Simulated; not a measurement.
## GaS (GaSe type monolayer): the gap up the ladder of methods

Wanted: a ladder of band gaps for GaS (GaSe type monolayer), cheapest first.

Method: density functionals, hybrids and G0W0, plane waves, PAW.

## (1) The starting structure

The cell holds 4 atoms: 2 Ga and 2 S. Its edges and angles: a = 3.592 Å, b = 3.592 Å, c = 32.500 Å, α = 90.0°, β = 90.0°, γ = 120.0°. Vacuum lies along c.

The structure was relaxed with PBE-D3(BJ). The runs that relaxed it are not among those shown. The Coulomb interaction is cut off across the vacuum.

## (2) PBE on the 6×6×1 mesh

Levels along a band path, at the cheap level, show where the edges lie and whether the meshes to come will hold them.

This step: DFT, PBE, plane waves, PAW; PAW set soft_1.

File input.yaml:

```yaml
crystal:
  lattice:
    - [3.5920974982, 0.0, 0.0]
    - [-1.7960487491, 3.1108476863, 0.0]
    - [0.0, 0.0, 32.5]
  atoms:
    - { symbol: Ga, position: [0.3333333333, 0.6666666667, 0.5377027819] }
    - { symbol: Ga, position: [0.3333333333, 0.6666666667, 0.4622972181] }
    - { symbol: S, position: [0.6666666667, 0.3333333333, 0.571334779] }
    - { symbol: S, position: [0.6666666667, 0.3333333333, 0.428665221] }
  periodic: [true, true, false]
kpoints:
  mp_grid: { grid: [6, 6, 1] }
  band_path:
    path:
      - [0, 0, 0]
      - [0.5, 0, 0]
      - [0.3333333333333, 0.3333333333333, 0]
      - [0, 0, 0]
    npoints: 10
hamiltonian:
  xc: pbe
  pseudopotentials: { kind: paw, paw: { folder: soft_1 } }
scf:
  occupations: { method: fermi_dirac, width: 0.02 }
  n_extra_bands: 5
output:
  eigenvalues: true
  write_density: true
  write_potential: true
  elf: true
  volumetric_format: npy
```

Started as:

```console
$ dft run input.yaml --threads 3 --pin off --max-ram 92160MiB --backend cuda --events-out ev --progress --plain --runs-dir out --devices 1 --max-vram 13GiB
```

Numbers of over 12 decimals in the logs are rounded to 6 here.

Log:

```text
scf.n_extra_bands = 5 over 19 filled bands (N_el = 38.0): the run solves 24 bands
GPUs: using 1 of 1 available (devices: 1).
Engine: dft, x86_64-unknown-linux-gnu
Pseudopotentials: kind: paw
Pseudopotential: Ga, paw, valence charge 13, recommended cutoff 420 eV (normal), soft_1/Ga.paw
Pseudopotential: S, paw, valence charge 6, recommended cutoff 420 eV (normal), soft_1/S.paw
Functional definition: PBE
  parameter kappa = 0.804
  parameter beta = 0.066725
  exchange = pbe_x(kappa = kappa, mu = beta*pi^2/3)
  correlation = pbe_c(beta = beta)
device memory: the entry about to start is reckoned to put 4.2 GiB on a device that reports 32.0 GiB free (of which the cap on the GPU budget leaves the run 13.0 GiB)
GPU FFT provider: cuFFT
GPU libraries: cuBLAS 13.8.2, cuFFT 12.4.0, cuSOLVER 12.3.4
Crystal: 4 atoms, lattice volume = 363.170 Å³
Basis set: ecut = 420 eV, 6985 PW (Γ)
Bands: 24, of which v1, the nominal top of the filled ones, is band 19 counted from 1 (18 counted from 0)
Symmetry: 12 space group operations
Space group: P-6m2 (ITA 187), of the structure as read, at distance tolerance 7.1e-5 Å
k-points: 7 of 36 (time reversal used)
Non-local potential: Ga, projectors of the file, l = 0: 2, l = 1: 2, l = 2: 3, l = 3: 1
Non-local potential: S, projectors of the file, l = 0: 2, l = 1: 2, l = 2: 1
PAW form: soft (Blöchl's): semilocal exchange-correlation on the pseudo side does not see the compensation charge
PAW one-centre angular grid: Ga, 590 points (default); XC on 64 Gauss nodes
PAW one-centre angular grid: S, 110 points (default); XC on 64 Gauss nodes
Initial density: superposition of atomic densities (neutral atoms: chi_scale 0, normalization atom)
Initial wavefunctions: pseudopotential atomic-orbital guess
GPU buffer pool allocated for 140625 grid points (all kernels)
GPU transforms: local potential and band sums: pruned to the plane-wave sphere, on 25×25×225
Functional: x = pbe(κ = 0.804, μ = 0.219515), c = pbe(β = 0.066725)
SCF iter   1: F=—  HF=-9373.233940 eV  |F-HF|=—  |Δ(HF+E_count)|=         —  Δρ=2.16e-2  dr2=1.95e0  ethr=3.10e-3  ⟨swp⟩=14.6  Hψ=1296  notcnv=0
preconditioner: auto → Resta (q_TF=auto, 1.873 Å⁻¹)  ε∞=1.7  [insulator: Δε(μ)=2.711 eV  Ē_g=14.086 eV  σ=0.020 eV  W_gap=1.00  n_scr=18 (ndim 8)  ℏωp=12.0 eV  f_vac=0.736  D(μ)=0.00/eV (n_scr^D=0)  ε∞_Penn≈1.7  vacuum switching on, ρ_ref=1.4e-2 e/Å³]
SCF iter   2: F=—  HF=-9372.839605 eV  |F-HF|=—  |Δ(HF+E_count)|=   3.94e-1  Δρ=1.13e-2  dr2=4.68e-1  ethr=3.10e-3  ⟨swp⟩=5.0  Hψ=492  notcnv=0  defer=7
SCF iter   3: F=—  HF=-9372.806186 eV  |F-HF|=—  |Δ(HF+E_count)|=   3.34e-2  Δρ=5.22e-3  dr2=1.43e-1  ethr=1.23e-3  ⟨swp⟩=4.6  Hψ=383  notcnv=0  defer=7
SCF iter   4: F=—  HF=-9372.787383 eV  |F-HF|=—  |Δ(HF+E_count)|=   1.88e-2  Δρ=1.66e-3  dr2=5.60e-3  ethr=3.77e-4  ⟨swp⟩=4.9  Hψ=453  notcnv=0  defer=7
SCF iter   5: F=—  HF=-9372.788441 eV  |F-HF|=—  |Δ(HF+E_count)|=   1.06e-3  Δρ=1.80e-4  dr2=9.76e-5  ethr=1.47e-5  ⟨swp⟩=2.9  Hψ=295  notcnv=0  defer=7
SCF iter   6: F=—  HF=-9372.788600 eV  |F-HF|=—  |Δ(HF+E_count)|=   1.59e-4  Δρ=4.24e-5  dr2=8.26e-6  ethr=2.57e-7  ⟨swp⟩=3.6  Hψ=417  notcnv=0  defer=7
SCF iter   7: F=—  HF=-9372.788601 eV  |F-HF|=—  |Δ(HF+E_count)|=   1.64e-6  Δρ=1.65e-5  dr2=1.23e-6  ethr=2.17e-8  ⟨swp⟩=2.3  Hψ=331  notcnv=0  defer=7
SCF iter   8: F=—  HF=-9372.788601 eV  |F-HF|=—  |Δ(HF+E_count)|=   6.01e-7  Δρ=5.83e-6  dr2=1.41e-7  ethr=3.24e-9  ⟨swp⟩=3.0  Hψ=334  notcnv=0  defer=7
SCF iter   9: F=-9372.788601 eV  HF=-9372.788601 eV  |F-HF|=1.13e-9  |Δ(HF+E_count)|=   5.20e-9  Δρ=8.87e-7  dr2=3.79e-9  ethr=2.63e-10  ⟨swp⟩=13.0  Hψ=710  notcnv=0
SCF 1 converged in 9 iterations: F = -9372.788601 eV  dr2 = 3.79e-9
[...]
device memory: the entry about to start is reckoned to put 2.7 GiB on a device that reports 32.2 GiB free (of which the cap on the GPU budget leaves the run 13.0 GiB)
NSCF: frozen V_eff on 31 k-points, pencils in batches of 32, up to order 108
WARN: The output density's exchange-correlation potential varies sharply where the density is thin. Do not read a vacuum level from v_tot or v_xc, or from such a field of the output density. On a cell that repeats whose density bears no net charge and no dipole along the vacuum's axis use v_es (v_loc + v_h of the components); under efield.dipole_correction with no amplitude use v_es + v_field, which holds any externa [...]
SCF converged after 9 iterations
Free energy (F): -9372.788601 eV
Harris-Foulkes:  -9372.788601 eV  (|F-HF|=1.13e-9)
Internal energy: -9372.788601 eV  (E = F + TS)
E sigma→0 (E₀):  -9372.788601 eV
Fermi energy:    -4.990873 eV
--- Per-component energies (eV) ---
  E_band       = -608.844812
  E_kinetic    = 433.624555
  E_local      = -75212.089143  (includes V_loc(G=0)·N_el)
  E_nonlocal   = -116.758437
  E_hartree    = 37698.057437
  E_xc         = -303.634562
  E_vxc        = -276.184087  (∫ρ·V_xc dr)
  E_paw        = -5200.231877  (= ΣΔE_a)
  E_vpaw       = -833.547099  (= ΣTr[D̂ρ^β])
  E_aug_tail   = -0.000421  (compensation charges beyond the density's cutoff)
  E_ewald      = 33328.243846
  E_smearing   = -0.000000  (= −TS)
  E_closure    = -0.000000  (closes the sum)
  Σ components = -9372.788601   (vs F -9372.788601, Δ=0.00e0)
--- Band table (eV; the first three rows and the last of 7) ---
  k-point 0: bands = [... 15 lower, -7.0773, -6.9806, -6.9806, -6.3740, -3.6623, -2.5921, -0.8716, -0.8716, ... 1 higher]
  k-point 1: bands = [... 15 lower, -8.2756, -7.4702, -7.3312, -6.2696, -2.7170, -2.3529, -0.9713 (-0.9713°), -0.4820, ... 1 higher]
  k-point 2: bands = [... 15 lower, -8.3850, -8.1038, -7.9081, -6.6959, -3.4972, -3.0323, -1.0840, -0.9931, ... 1 higher]
  k-point 6: bands = [... 15 lower, -9.9852, -8.4438, -7.8153, -7.6162, -3.5185, -2.3744, -1.2709, -0.4667, ... 1 higher]
  ° read free of the cell's end (the report's vacuum.weakly_bound_levels)
```

Wall time 6.7 s (1 × NVIDIA H100 80GB HBM3 (shared by 6 runs) with 3 threads of AMD EPYC 7R13 (Zen 3), shared host); peak memory 1 GiB.

Numbers from this step:

```
filled bands                    : 19
gap                             : 2.538 eV
valence top at                  : k = (0.100, 0.100, 0.000)
conduction bottom at            : M
least direct gap                : 2.712 eV
cell height                     : 32.5 Å
thickness between outer atoms   : 4.637 Å
ionisation potential (top face) : 6.264 eV
electron affinity (top face)    : 3.726 eV
```

The gap is indirect, with the least direct gap 0.17 eV higher.

## (3) PBE+SOC on the 6×6×1 mesh

The many-body steps leave out spin-orbit coupling, so its effect is taken from a two-component run, with twice the bands.

This step: DFT, PBE with spin-orbit coupling, plane waves, PAW; PAW set soft_1.

input.yaml, the sections that differ from step 2:

```yaml
kpoints:
  mp_grid: { grid: [6, 6, 1] }
  band_path:
    path:
      - [0.0, 0.0, 0.0]
      - [0.5, 0.0, 0.0]
      - [0.3333333333, 0.3333333333, 0.0]
      - [0.1, 0.1, 0.0]
    npoints: 1
hamiltonian:
  xc: pbe
  pseudopotentials: { kind: paw_fr, paw: { folder: soft_1 } }
scf:
  occupations: { method: fixed }
  n_extra_bands: 10
magnetization:
  noncollinear: true
  spin_orbit: true
# crystal, output: as in step 2
```

Log:

```text
[...]
GPUs: using 1 of 1 available (devices: 1).
[...]
non-collinear run that drives no moment, with spin-orbit: no starting moment large enough to seed its density (crystal.atoms[].spin), no starting occupations that ask for one, no magnetisation constraint and no magnetic field, so the semilocal B_xc is pinned to zero
[...]
GPU FFT provider: cuFFT
GPU libraries: cuBLAS 13.8.2, cuFFT 12.4.0, cuSOLVER 12.3.4
Crystal: 4 atoms, lattice volume = 363.170 Å³
Basis set: ecut = 420 eV, 6985 PW (Γ)
Bands: 48, of which v1, the nominal top of the filled ones, is band 38 counted from 1 (37 counted from 0)
Symmetry: 12 space group operations + 12 with time reversal
[...]
k-points: 7 of 36 (time reversal used)
Projection manifold: j_resolved (fully-relativistic pseudo-atomic orbitals)
[...]
GPU buffer pool allocated for 140625 grid points (all kernels)
[...]
Absolute magnetization: 0.0000 μB (∫|m|)
  site 0: m = (+0.0000, +0.0000, +0.0000) μB, |m| = 0.0000 μB  (R = 0.97 Å)
  site 1: m = (+0.0000, +0.0000, +0.0000) μB, |m| = 0.0000 μB  (R = 0.97 Å)
  site 2: m = (+0.0000, +0.0000, +0.0000) μB, |m| = 0.0000 μB  (R = 0.97 Å)
  site 3: m = (+0.0000, +0.0000, +0.0000) μB, |m| = 0.0000 μB  (R = 0.97 Å)
Free energy (F): -9372.959651 eV
[...]
Internal energy: -9372.959651 eV  (E = F + TS)
E sigma→0 (E₀):  -9372.959651 eV
Fermi energy:    -6.268410 eV
[...]
--- Band table (eV; the first three rows and the last of 7) ---
  k-point 0: bands = [... 34 lower, -6.9454, -6.9454, -6.3704, -6.3704, -3.6617, -3.6617, -2.5935, -2.5935, ... 6 higher]
  k-point 1: bands = [... 34 lower, -7.3316, -7.3316, -6.2684, -6.2684, -2.7165, -2.7165, -2.3544, -2.3544, ... 6 higher]
  k-point 2: bands = [... 34 lower, -7.9087, -7.9087, -6.6951, -6.6951, -3.4971, -3.4971, -3.0318, -3.0318, ... 6 higher]
  k-point 6: bands = [... 34 lower, -7.8226, -7.8082, -7.6261, -7.6063, -3.5279, -3.5077, -2.3873, -2.3604, ... 6 higher]
  ° read free of the cell's end (the report's vacuum.weakly_bound_levels)
[key lines of the parts left out:]
SCF converged after 9 iterations
Magnetization: |M| = 0.0000 μB,  M = (+0.0000, +0.0000, +0.0000) μB
```

It took 9.5 s on 1 × NVIDIA H100 80GB HBM3 (shared by 6 runs) with 3 threads; peak memory 1.1 GiB; 9.2 s of CPU time.

This step gave:

```
gap                             : 2.536 eV
valence top at                  : k = (0.100, 0.100, 0.000)
conduction bottom at            : M
least direct gap                : 2.709 eV
cell height                     : 32.5 Å
thickness between outer atoms   : 4.637 Å
ionisation potential (top face) : 6.261 eV
electron affinity (top face)    : 3.725 eV
```

The gap is that of PBE.

## (4) HSE06 on the 6×6×1 mesh

The screened hybrid is the usual rung above semilocal functionals: a quarter of exact exchange, cut off beyond a few ångström.

This step: DFT, HSE06, plane waves, PAW; PAW set soft_1.

input.yaml: that of step 3 with these lines changed.

```diff
@@ -21,10 +21,7 @@
 hamiltonian:
-  xc: pbe
-  pseudopotentials: { kind: paw_fr, paw: { folder: soft_1 } }
+  xc: hse06
+  pseudopotentials: { kind: paw, paw: { folder: soft_1 } }
 scf:
   occupations: { method: fixed }
-  n_extra_bands: 10
-magnetization:
-  noncollinear: true
-  spin_orbit: true
+  n_extra_bands: 5
 output:
```

Log:

```text
[...]
GPUs: using 1 of 1 available (devices: 1).
[...]
davidson cushion auto → on  (no smearing: the cushion is to keep the highest requested band from converging to the state above it; pin scf.eigensolver.cushion to override)
[...]
GPU FFT provider: cuFFT
GPU libraries: cuBLAS 13.8.2, cuFFT 12.4.0, cuSOLVER 12.3.4
Crystal: 4 atoms, lattice volume = 363.170 Å³
Basis set: ecut = 420 eV, 6985 PW (Γ)
[...]
k-point 0: bands = [... 15 lower, -7.7799, -7.6752, -7.6752, -6.9734, -3.2382, -2.1737, -0.3939, -0.3939, ... 1 higher]
  k-point 1: bands = [... 15 lower, -9.0843, -8.2019, -8.0553, -6.8779, -2.2415, -1.9937, -0.5119, -0.1439, ... 1 higher]
  k-point 2: bands = [... 15 lower, -9.2428, -8.8906, -8.6865, -7.3283, -3.2907, -2.5945, -0.7087, -0.6254, ... 1 higher]
  k-point 6: bands = [... 15 lower, -10.9482, -9.3252, -8.6471, -8.2863, -3.3981, -1.8650, -0.9661, -0.0420, ... 1 higher]
  the weakly bound empty levels are not read free of the cell's end (exact_exchange)
[key lines of the parts left out:]
Free energy (F): -9374.960639 eV
Fermi energy:    -6.877922 eV
```

Elapsed: 33 s, on 1 × NVIDIA H100 80GB HBM3 (shared by 6 runs) with 3 threads; peak memory 1.6 GiB; 43 s of CPU time.

This step gave:

| Quantity | Value |
| --- | --- |
| gap | 3.299 eV |
| valence top at | k = (0.100, 0.100, 0.000) |
| conduction bottom at | M |
| least direct gap | 3.735 eV |
| ionisation potential (top face) | 6.873 eV |
| electron affinity (top face) | 3.574 eV |

The gap stands +0.76 eV against PBE.

## (5) G0W0@PBE, 6×6×1 mesh, 482 empty bands, screening to 70 eV, PAW set soft_1 files

Now the one-shot GW correction: screening in the RPA, then the self-energy of the levels asked for. This step takes PAW set soft_1 files.

This step: G0W0 on PBE, plane waves, PAW; PAW set soft_1.

File input.yaml:

```yaml
crystal:
  lattice:
    - [3.5920974982, 0.0, 0.0]
    - [-1.7960487491, 3.1108476863, 0.0]
    - [0.0, 0.0, 32.5]
  atoms:
    - { symbol: Ga, position: [0.3333333333, 0.6666666667, 0.5377027819] }
    - { symbol: Ga, position: [0.3333333333, 0.6666666667, 0.4622972181] }
    - { symbol: S, position: [0.6666666667, 0.3333333333, 0.571334779] }
    - { symbol: S, position: [0.6666666667, 0.3333333333, 0.428665221] }
  periodic: [true, true, false]
kpoints:
  mp_grid: { grid: [6, 6, 1] }
hamiltonian:
  xc: pbe
  pseudopotentials: { kind: paw, paw: { folder: soft_1 } }
scf:
  occupations: { method: fixed }
  convergence: { dr2_threshold: 1.0e-10 }
gw:
  n_empty_bands: 482
  ecut_chi: 70.0
  qp_bands: [v2, c2]
  qp_kpoints: band_edges
  screening: { model: contour_deformation }
```

Log:

```text
GPUs: using 1 of 1 available (devices: 1).
[...]
GPU FFT provider: cuFFT
GPU libraries: cuBLAS 13.8.2, cuFFT 12.4.0, cuSOLVER 12.3.4
Crystal: 4 atoms, lattice volume = 363.170 Å³
Basis set: ecut = 420 eV, 6985 PW (Γ)
Bands: 23, of which v1, the nominal top of the filled ones, is band 19 counted from 1 (18 counted from 0)
Symmetry: 12 space group operations
[...]
k-points: 7 of 36 (time reversal used)
[...]
1    21     -2.3529    -7.6679    -3.7642   -12.1953  0.7831    -1.5790    -1.5897  root
[...]
6    18     -7.8153   -18.0206     2.5519   -14.6713  0.7289    -8.6300    -8.6128  root
     6    19     -7.6162   -15.8810     1.6061   -13.4335  0.7616    -8.4714    -8.4575  root
     6    20     -3.5185    -7.3651    -3.2092   -11.0540  0.7874    -3.0353    -3.0387  root
     6    21     -2.3744   -10.0433    -3.7269   -14.7973  0.7717    -1.3274    -1.3474  root
[key lines of the parts left out:]
SCF converged after 11 iterations
Free energy (F): -9372.788601 eV
Fermi energy:    -6.269592 eV
```

The job ended after 43 s (1 × NVIDIA H100 80GB HBM3 (shared by 6 runs) with 3 threads; peak memory 1.9 GiB).

Numbers from this step:

* bands summed: 501
* plane waves in the screening matrix: 519
* G0W0 gap on the mesh: 3.854 eV
* k of the valence top: 0, 0.1667, 0
* k of the conduction bottom: 0, -0.5, 0
* starting gap on the mesh: 2.544 eV
* least direct G0W0 gap on the computed points: 4.372 eV

The gap on the mesh goes from 2.54 eV to 3.85 eV, a correction of +1.31 eV. Between the two edge states, bare exchange in place of the xc potential would open the gap by 6.08 eV, and correlation takes back 4.77 eV.

## (6) The ladder

Times are wall times on 1 × NVIDIA H100 80GB HBM3 (shared by 6 runs) with 3 threads of AMD EPYC 7R13 (Zen 3), shared host, good to a factor of about two. G0W0 rows are gaps on the mesh, lowered by the amount that the mesh misses the start's edges, a rough step that assumes the same correction there, and left as they are where G0W0 moved an edge. Each GW time includes its own self-consistent start, and the row with a band path holds that path's cost.

```tsv
level	mesh	empty bands, cutoff	gap (eV)	least direct gap (eV)	time
PBE	6×6×1	-	2.54	2.71	6.7 s
PBE+SOC	6×6×1	-	2.54	2.71	9.5 s
HSE06	6×6×1	-	3.30	3.74	33 s
G0W0@PBE	6×6×1	482, 70 eV	3.85	-	43 s
```

## (7) Summary of results

```
PBE              : 2.54 eV
PBE+SOC          : 2.54 eV
HSE06            : 3.30 eV
G0W0@PBE         : 3.85 eV (501 bands)
how G0W0 is read : gap on the mesh, lowered by the amount that the mesh misses the start's edges, a rough step that assumes the same correction there
known limits     : not at the basis limit; coarse mesh for a sheet; no spin-orbit coupling
```

In words: No functional comes within 0.25 eV of G0W0@PBE. Of the functionals, HSE06 lies nearest G0W0@PBE (−0.55 eV). Spin-orbit coupling changes the PBE gap by −0.002 eV; only rows marked SOC hold it. Bands and cutoff are finite, so the gap is not at the basis limit. The miss can reach some tenths of an eV and take either sign; the mesh is an error of its own. The mesh in the plane is coarse for a sheet; gap and any exciton binding can still move on denser ones.

[Paths, hosts, dates, memory and timing lines, banners, echoed tables and standing remarks are left out of the program output.]

[Logs are printed without paths, hosts, clocks, repeated set-up lines and the standing remarks that a program may print on its own settings, such as how far it seeks lower states.]

[Runs of the session that timed out or met a known fault of the program may be left out.]

[Cells called generated may have been cut or substituted from an entry of the Crystallography Open Database or the Materials Project.]

[Hosts, paths, dates, database ids (printed as entryN), source tags and the programs' standing remarks are cut or masked in the printed files.]
